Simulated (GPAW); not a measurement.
## Screening of a field by In2Te2 monolayer

Wanted: the out-of-plane polarisability of In2Te2 monolayer.

Main program and level: GPAW 26.7.0; GPAW, PAW setups; layer in a repeated cell with vacuum, relaxation of atoms and in-plane cell, in the first sound run; inputs show where later runs differ.

### Step 1. Set-up

The cell holds 4 atoms: 2 Te and 2 In. Its edges and angles: a = 4.415 Å, b = 4.415 Å, c = 21.299 Å, α = 90.0°, β = 90.0°, γ = 120.0°. Vacuum lies along c.

### Step 2. Relaxing the atoms

Forces are removed first; all later runs use this geometry.

Input file run.py:

```python
import json
import numpy as np
from ase import Atoms
from ase.filters import FrechetCellFilter
from ase.optimize import BFGS
from gpaw import GPAW, PW

slab = Atoms(
    ['Te', 'In', 'In', 'Te'],
    positions=[
        [-0.00000, 2.54889, 8.00000],
        [0.00000, 0.00000, 9.22967],
        [0.00000, 0.00000, 12.06967],
        [-0.00000, 2.54889, 13.29933]],
    cell=[[4.4148, 0.0, 0.0], [-2.2074, 3.82333, 0.0], [0.0, 0.0, 21.2993]],
    pbc=[True, True, True])

slab.calc = GPAW(mode=PW(600), xc='PBE', kpts={'size': (9, 9, 1), 'gamma': True},
                 occupations={'name': 'fermi-dirac', 'width': 0.05}, nbands='160%',
                 convergence={'density': 1e-05}, maxiter=200,
                 symmetry={'tolerance': 1e-3}, txt='slab.txt')
result = {}
# The in-plane cell is free; stress needs a cell that repeats along all three vectors
path = []
opt = BFGS(FrechetCellFilter(slab, mask=[1, 1, 0, 0, 0, 1]), maxstep=0.2)
opt.attach(lambda: path.append((slab.get_potential_energy(), slab.positions.tolist(), slab.get_forces().tolist())))
result['relaxed'] = bool(opt.run(fmax=0.02, steps=45))
result['path'] = path
result['cell'] = slab.cell.tolist()
print('in-plane lattice', slab.cell.cellpar().round(4)[[0, 1, 5]])
energy = slab.get_potential_energy()
fermi = slab.calc.get_fermi_level()
v = slab.calc.get_electrostatic_potential().mean((0, 1)) - fermi
n = slab.calc.get_pseudo_density().mean((0, 1))
L = slab.cell[2, 2]
z = np.arange(len(v)) * L / len(v)
low, high = slab.positions[:, 2].min(), slab.positions[:, 2].max()
below, above = np.interp([low - 5.8, high + 5.8], z, v)
slopes = [np.interp(x, z, np.gradient(v, z)) for x in (low - 5.8, high + 5.8)]
eps = np.array([[slab.calc.get_eigenvalues(k, s) for k in range(len(slab.calc.get_ibz_k_points()))]
                for s in range(slab.calc.get_number_of_spins())]) - fermi
top, bottom = eps[eps < 0].max(), eps[eps > 0].min()
dipole = slab.get_dipole_moment()[2]
print(f'energy {energy:.4f} eV, Fermi level {fermi:.4f} eV, dipole {dipole:.5f} e A')
print(f'potential 5.8 A off the faces, from the Fermi level: lower {below:.4f} eV, upper {above:.4f} eV')
print(f'slope of the potential there: lower {slopes[0]:.5f}, upper {slopes[1]:.5f} eV/A')
print(f'nearest levels on the mesh: {top:.4f} and {bottom:.4f} eV')
print('magnetic moment', round(slab.get_magnetic_moment(), 3))
result.update(energy=energy, fermi=fermi, dipole=dipole, below=below, above=above, slopes=slopes, edges=[top, bottom],
              z=z.tolist(), v=v.tolist(), n=n.tolist(), positions=slab.positions.tolist(),
              forces=slab.get_forces(apply_constraint=False).tolist(), moments=slab.get_magnetic_moments().tolist())
json.dump(result, open('result.json', 'w'))
```

Launch:

```bash
> OMP_NUM_THREADS=1 OPENBLAS_NUM_THREADS=1 python run.py
```

The program printed:

```text
Step          Energy          fmax
BFGS:    0      -13.272230        0.700777
BFGS:    1      -13.296826        0.527101
BFGS:    2      -13.333263        0.178919
BFGS:    3      -13.335015        0.173733
BFGS:    4      -13.357545        0.111813
BFGS:    5      -13.358075        0.094095
BFGS:    6      -13.358630        0.070474
BFGS:    7      -13.359426        0.081272
BFGS:    8      -13.360150        0.057582
BFGS:    9      -13.360424        0.017347
in-plane lattice [  4.3659   4.3659 120.    ]
energy -13.3604 eV, Fermi level -0.9233 eV, dipole -0.00010 e A
potential 5.8 A off the faces, from the Fermi level: lower 4.6764 eV, upper 4.6753 eV
slope of the potential there: lower 0.00031, upper 0.00023 eV/A
nearest levels on the mesh: -0.7463 and 0.6367 eV
magnetic moment 0.0
```

Wall time 11 min (1 thread of Arm Neoverse V2, shared host); peak memory 0.5 GiB.

Numbers from this step:

```yaml
dipole_along_the_normal: -9.90e-5 e·Å
levels_nearest_the_fermi_level_on_the_mesh: -0.7463, 0.6367 eV from the Fermi level
```

The electrostatic potential energy of an electron (without an applied field's), less the Fermi level, planar mean oscillates, so the rows of the table below give means over windows of 1 Å about each position, cut where the curve ends. Its maxima inside the range that stand out by 2 % of the span (Å: eV): 8.6: -6.21, 10.6: 2.47, 12.7: -6.21. Its minima: 7.9: -13.0, 9.2: -10.7, 12.1: -10.7, 13.4: -13.0.

Electrostatic potential energy of an electron (without an applied field's), less the Fermi level, planar mean against z; means over each step:

```tsv
z (Å)	electrostatic potential energy of an electron (without an applied field's), less the Fermi level, planar mean (eV)
0	4.68
1	4.68
2	4.68
3	4.68
4	4.68
5	4.65
6	4.32
7	-0.279
8	-10.4
9	-8.55
10	-1.34
11	1.04
12	-8.25
13	-9.15
14	-4.37
15	3.87
16	4.62
17	4.67
18	4.67
19	4.68
20	4.68
21	4.68
```

The pseudo valence density, planar mean by z:

```tsv
z (Å)	pseudo valence density, planar mean (e/Å³)
4.0	4.6e-5
4.5	1.8e-4
5.0	7.1e-4
5.5	0.00283
6.0	0.0113
6.5	0.0429
7.0	0.137
7.5	0.184
8.0	0.134
8.5	0.331
9.0	0.668
9.5	0.579
10.0	0.149
10.5	0.0695
11.0	0.0846
11.5	0.249
12.0	0.800
12.5	0.457
13.0	0.277
13.5	0.0978
14.0	0.200
14.5	0.0893
15.0	0.0251
15.5	0.00636
16.0	0.00160
16.5	4.1e-4
17.0	1.0e-4
17.5	2.7e-5
```

The relaxation lowered the energy of the cell by 0.0882 eV (energies extrapolated to zero smearing; the optimiser's log prints free energies). The largest force left on a free atom is 0.017 eV/Å.

### Step 3. The slab's potential

With the geometry fixed, the planar mean of the potential gives the vacuum level on each side.

This step: GPAW, PAW setups; slab in vacuum (GPAW 26.7.0).

The cell differs from the one that the last finished run ended in (c 21.299 → 21.585 Å).

Edit run.py of step 2 so:

```diff
@@ -3,4 +3,2 @@
 from ase import Atoms
-from ase.filters import FrechetCellFilter
-from ase.optimize import BFGS
 from gpaw import GPAW, PW
@@ -10,22 +8,15 @@
     positions=[
-        [-0.00000, 2.54889, 8.00000],
-        [0.00000, 0.00000, 9.22967],
-        [0.00000, 0.00000, 12.06967],
-        [-0.00000, 2.54889, 13.29933]],
-    cell=[[4.4148, 0.0, 0.0], [-2.2074, 3.82333, 0.0], [0.0, 0.0, 21.2993]],
-    pbc=[True, True, True])
+        [-0.00000, 2.52067, 8.00000],
+        [-0.00000, 0.00000, 9.38422],
+        [0.00000, 0.00000, 12.20074],
+        [0.00000, 2.52067, 13.58494]],
+    cell=[[4.36592, -0.0, 0.0], [-2.18296, 3.781, 0.0], [0.0, 0.0, 21.5849]],
+    pbc=[True, True, False])
 
-slab.calc = GPAW(mode=PW(600), xc='PBE', kpts={'size': (9, 9, 1), 'gamma': True},
+slab.calc = GPAW(mode=PW(400), xc='PBE', kpts={'size': (9, 9, 1), 'gamma': True},
                  occupations={'name': 'fermi-dirac', 'width': 0.05}, nbands='160%',
                  convergence={'density': 1e-05}, maxiter=200,
+                 poissonsolver={'dipolelayer': 'xy'},
                  symmetry={'tolerance': 1e-3}, txt='slab.txt')
 result = {}
-# The in-plane cell is free; stress needs a cell that repeats along all three vectors
-path = []
-opt = BFGS(FrechetCellFilter(slab, mask=[1, 1, 0, 0, 0, 1]), maxstep=0.2)
-opt.attach(lambda: path.append((slab.get_potential_energy(), slab.positions.tolist(), slab.get_forces().tolist())))
-result['relaxed'] = bool(opt.run(fmax=0.02, steps=45))
-result['path'] = path
-result['cell'] = slab.cell.tolist()
-print('in-plane lattice', slab.cell.cellpar().round(4)[[0, 1, 5]])
 energy = slab.get_potential_energy()
```

The program printed:

```text
energy -13.0526 eV, Fermi level -0.9736 eV, dipole 0.00009 e A
potential 5.8 A off the faces, from the Fermi level: lower 4.6814 eV, upper 4.6732 eV
slope of the potential there: lower 0.00001, upper -0.00001 eV/A
nearest levels on the mesh: -0.7442 and 0.6346 eV
magnetic moment 0.0
```

Wall time 46 s (1 thread); peak memory 0.25 GiB.

Numbers from this step:

```yaml
dipole_along_the_normal: 9.21e-5 e·Å
levels_nearest_the_fermi_level_on_the_mesh: -0.7442, 0.6346 eV from the Fermi level
upper_work_function: 4.673 eV
lower_work_function: 4.681 eV
upper_ionisation_energy: 5.417 eV
```

The electrostatic potential energy of an electron (without an applied field's), less the Fermi level, planar mean oscillates, so the rows of the table below give means over windows of 1 Å about each position, cut where the curve ends. Its maxima inside the range that stand out by 2 % of the span (Å: eV): 8.7: -6.20, 10.8: 2.47, 12.8: -6.21. Its minima: 8.0: -13.0, 9.4: -10.6, 12.2: -10.6, 13.6: -13.0.

Electrostatic potential energy of an electron (without an applied field's), less the Fermi level, planar mean against z; means over each step:

```tsv
z (Å)	electrostatic potential energy of an electron (without an applied field's), less the Fermi level, planar mean (eV)
0	4.68
1	4.68
2	4.68
3	4.68
4	4.68
5	4.67
6	4.44
7	1.13
8	-10.2
9	-8.28
10	-2.93
11	1.60
12	-7.38
13	-8.46
14	-6.46
15	3.47
16	4.60
17	4.67
18	4.67
19	4.67
20	4.67
21	4.67
```

The pseudo valence density, planar mean by z:

```tsv
z (Å)	pseudo valence density, planar mean (e/Å³)
0.00	0
0.65	0
1.08	0
1.73	8.5e-7
2.37	0
2.81	0
3.45	7.6e-6
4.10	4.0e-5
4.53	1.3e-4
5.18	7.7e-4
5.83	0.00462
6.26	0.0152
6.91	0.0819
7.55	0.202
7.99	0.0899
8.63	0.330
9.28	0.818
9.71	0.477
10.36	0.0940
11.01	0.0715
11.66	0.248
12.09	0.783
12.74	0.388
13.38	0.163
13.81	0.140
14.46	0.132
15.11	0.0274
15.54	0.00839
16.19	0.00140
16.84	2.4e-4
17.27	7.2e-5
17.92	1.2e-5
18.56	2.8e-6
18.99	1.4e-6
19.64	0
20.29	0
20.72	0
21.37	0
```

The layer is gapped, so the Fermi level lies somewhere inside the gap, set by smearing and numerics, and these work functions are no property of the material; the band edges below the vacuum level are. The potential is flat to 6.1e-6 eV/Å where it is read, so the vacuum is wide enough.

### Step 4. Field on

A uniform field along the normal polarises the slab; the atoms stay fixed, so this is the electronic response alone.

Edit run.py of step 3 so:

```diff
@@ -4,2 +4,3 @@
 from gpaw import GPAW, PW
+from gpaw.external import ConstantElectricField
 
@@ -19,2 +20,3 @@
                  poissonsolver={'dipolelayer': 'xy'},
+                 external=ConstantElectricField(-0.2, [0, 0, 1]),
                  symmetry={'tolerance': 1e-3}, txt='slab.txt')
```

The program printed:

```text
energy -13.0670 eV, Fermi level -0.9763 eV, dipole -0.14385 e A
potential 5.8 A off the faces, from the Fermi level: lower 3.8933 eV, upper 5.4701 eV
slope of the potential there: lower 0.00001, upper 0.00001 eV/A
nearest levels on the mesh: -0.7441 and 0.6345 eV
magnetic moment 0.0
```

Run time: 2.6 min. Hardware: 1 thread; peak memory 0.41 GiB.

This step gave:

- dipole along the normal: -0.1439 e·Å
- levels nearest the Fermi level on the mesh: -0.7441, 0.6345 eV from the Fermi level
- potential below the slab, the applied field's own ramp left out: 3.893 eV from the Fermi level
- potential above the slab, the applied field's own ramp left out: 5.470 eV from the Fermi level

Table of electrostatic potential energy of an electron (without an applied field's), less the Fermi level, planar mean by z:

```tsv
z (Å)	electrostatic potential energy of an electron (without an applied field's), less the Fermi level, planar mean (eV)
0.0	4.68
0.5	3.89
1.0	3.89
1.5	3.89
2.0	3.89
2.5	3.89
3.0	3.89
3.5	3.89
4.0	3.89
4.5	3.89
5.0	3.88
5.5	3.85
6.0	3.73
6.5	3.23
7.0	1.24
7.5	-5.40
8.0	-13.5
8.5	-8.14
9.0	-8.15
9.5	-10.2
10.0	-2.32
10.5	1.87
11.0	2.24
11.5	-0.964
12.0	-8.67
12.5	-8.41
13.0	-6.48
13.5	-12.3
14.0	-5.93
14.5	1.92
15.0	4.53
15.5	5.22
16.0	5.41
16.5	5.45
17.0	5.47
17.5	5.47
18.0	5.47
18.5	5.47
19.0	5.47
19.5	5.47
20.0	5.47
20.5	5.47
21.0	5.47
```

The dipole is now -0.144 e Å, against 9.2e-5 in the run without a field.

### Step 5. In a field

Edit run.py of step 4 so:

```diff
@@ -20,3 +20,3 @@
                  poissonsolver={'dipolelayer': 'xy'},
-                 external=ConstantElectricField(-0.2, [0, 0, 1]),
+                 external=ConstantElectricField(-0.1, [0, 0, 1]),
                  symmetry={'tolerance': 1e-3}, txt='slab.txt')
```

The program printed:

```text
energy -13.0562 eV, Fermi level -0.9743 eV, dipole -0.07191 e A
potential 5.8 A off the faces, from the Fermi level: lower 4.2843 eV, upper 5.0725 eV
slope of the potential there: lower 0.00001, upper 0.00000 eV/A
nearest levels on the mesh: -0.7442 and 0.6346 eV
magnetic moment 0.0
```

Wall time 2.6 min (1 thread); peak memory 0.41 GiB.

Numbers from this step:

```yaml
dipole_along_the_normal: -0.07191 e·Å
levels_nearest_the_fermi_level_on_the_mesh: -0.7442, 0.6346 eV from the Fermi level
potential_below_the_slab_the_applied_field_s_own_ramp_left_out: 4.284 eV from the Fermi level
potential_above_the_slab_the_applied_field_s_own_ramp_left_out: 5.073 eV from the Fermi level
```

The electrostatic potential energy of an electron (without an applied field's), less the Fermi level, planar mean oscillates, so the rows of the table below give means over windows of 1 Å about each position, cut where the curve ends. Its maxima inside the range that stand out by 2 % of the span (Å: eV): 8.7: -6.40, 10.8: 2.47, 12.8: -6.01. Its minima: 8.0: -13.2, 9.4: -10.8, 12.2: -10.5, 13.6: -12.7.

Electrostatic potential energy of an electron (without an applied field's), less the Fermi level, planar mean against z; means over each step:

```tsv
z (Å)	electrostatic potential energy of an electron (without an applied field's), less the Fermi level, planar mean (eV)
0	4.43
1	4.28
2	4.28
3	4.28
4	4.28
5	4.27
6	4.05
7	0.779
8	-10.5
9	-8.45
10	-3.00
11	1.62
12	-7.27
13	-8.25
14	-6.15
15	3.84
16	4.99
17	5.07
18	5.07
19	5.07
20	5.07
21	5.03
```

The dipole is now -0.0719 e Å, against 9.2e-5 in the run without a field.

### Step 6. Field on

Edit run.py of step 5 so:

```diff
@@ -20,3 +20,3 @@
                  poissonsolver={'dipolelayer': 'xy'},
-                 external=ConstantElectricField(-0.1, [0, 0, 1]),
+                 external=ConstantElectricField(-0.05, [0, 0, 1]),
                  symmetry={'tolerance': 1e-3}, txt='slab.txt')
```

The program printed:

```text
energy -13.0535 eV, Fermi level -0.9738 eV, dipole -0.03595 e A
potential 5.8 A off the faces, from the Fermi level: lower 4.4805 eV, upper 4.8746 eV
slope of the potential there: lower 0.00000, upper 0.00000 eV/A
nearest levels on the mesh: -0.7442 and 0.6346 eV
magnetic moment 0.0
```

The job ended after 2.7 min (1 thread; peak memory 0.41 GiB).

### Step 7. In a field

Edit run.py of step 6 so:

```diff
@@ -20,3 +20,3 @@
                  poissonsolver={'dipolelayer': 'xy'},
-                 external=ConstantElectricField(-0.05, [0, 0, 1]),
+                 external=ConstantElectricField(0.05, [0, 0, 1]),
                  symmetry={'tolerance': 1e-3}, txt='slab.txt')
```

The program printed:

```text
energy -13.0535 eV, Fermi level -0.9738 eV, dipole 0.03596 e A
potential 5.8 A off the faces, from the Fermi level: lower 4.8747 eV, upper 4.4805 eV
slope of the potential there: lower -0.00000, upper -0.00000 eV/A
nearest levels on the mesh: -0.7442 and 0.6346 eV
magnetic moment 0.0
```

The job ended after 2.7 min (1 thread; peak memory 0.41 GiB).

Table of electrostatic potential energy of an electron (without an applied field's), less the Fermi level, planar mean by z:

z (Å), electrostatic potential energy of an electron (without an applied field's), less the Fermi level, planar mean (eV) and a bar from the least value:
```
      0.0        4.7 ##############################
      0.5        4.9 ##############################
      1.0        4.9 ##############################
      1.5        4.9 ##############################
      2.0        4.9 ##############################
      2.5        4.9 ##############################
      3.0        4.9 ##############################
      3.5        4.9 ##############################
      4.0        4.9 ##############################
      4.5        4.9 ##############################
      5.0        4.9 ##############################
      5.5        4.8 ##############################
      6.0        4.7 ##############################
      6.5        4.2 #############################
      7.0        2.1 #########################
      7.5       -4.6 ##############
      8.0      -12.8 
      8.5       -7.6 #########
      9.0       -7.7 #########
      9.5       -9.9 #####
     10.0       -2.1 ##################
     10.5        1.9 #########################
     11.0        2.2 #########################
     11.5       -1.1 ####################
     12.0       -8.9 #######
     12.5       -8.8 #######
     13.0       -7.0 ##########
     13.5      -13.0 
     14.0       -6.7 ###########
     14.5        1.1 ########################
     15.0        3.6 ############################
     15.5        4.3 #############################
     16.0        4.4 #############################
     16.5        4.5 #############################
     17.0        4.5 #############################
     17.5        4.5 #############################
     18.0        4.5 #############################
     18.5        4.5 #############################
     19.0        4.5 #############################
     19.5        4.5 #############################
     20.0        4.5 #############################
     20.5        4.5 #############################
     21.0        4.5 #############################
```

### Step 8. In a field

Edit run.py of step 7 so:

```diff
@@ -20,3 +20,3 @@
                  poissonsolver={'dipolelayer': 'xy'},
-                 external=ConstantElectricField(0.05, [0, 0, 1]),
+                 external=ConstantElectricField(0.1, [0, 0, 1]),
                  symmetry={'tolerance': 1e-3}, txt='slab.txt')
```

The program printed:

```text
energy -13.0562 eV, Fermi level -0.9743 eV, dipole 0.07191 e A
potential 5.8 A off the faces, from the Fermi level: lower 5.0725 eV, upper 4.2842 eV
slope of the potential there: lower -0.00000, upper -0.00001 eV/A
nearest levels on the mesh: -0.7442 and 0.6346 eV
magnetic moment 0.0
```

Elapsed: 2.5 min, on 1 thread; peak memory 0.41 GiB.

The dipole is now 0.0719 e Å, against 9.2e-5 in the run without a field.

### Step 9. In a field

Edit run.py of step 8 so:

```diff
@@ -20,3 +20,3 @@
                  poissonsolver={'dipolelayer': 'xy'},
-                 external=ConstantElectricField(0.1, [0, 0, 1]),
+                 external=ConstantElectricField(0.2, [0, 0, 1]),
                  symmetry={'tolerance': 1e-3}, txt='slab.txt')
```

The program printed:

```text
energy -13.0670 eV, Fermi level -0.9763 eV, dipole 0.14386 e A
potential 5.8 A off the faces, from the Fermi level: lower 5.4701 eV, upper 3.8932 eV
slope of the potential there: lower -0.00001, upper -0.00001 eV/A
nearest levels on the mesh: -0.7441 and 0.6345 eV
magnetic moment 0.0
```

Wall time 2.6 min (1 thread); peak memory 0.41 GiB.

The dipole is now 0.144 e Å, against 9.2e-5 in the run without a field.

[end of part 1 of 2]

[Logs are printed without paths, hosts, clocks, repeated set-up lines and the standing remarks that a program may print on its own settings, such as how far it seeks lower states.]

[Hosts, paths, dates, database ids (printed as entryN), source tags and the programs' standing remarks are cut or masked in the printed files.]
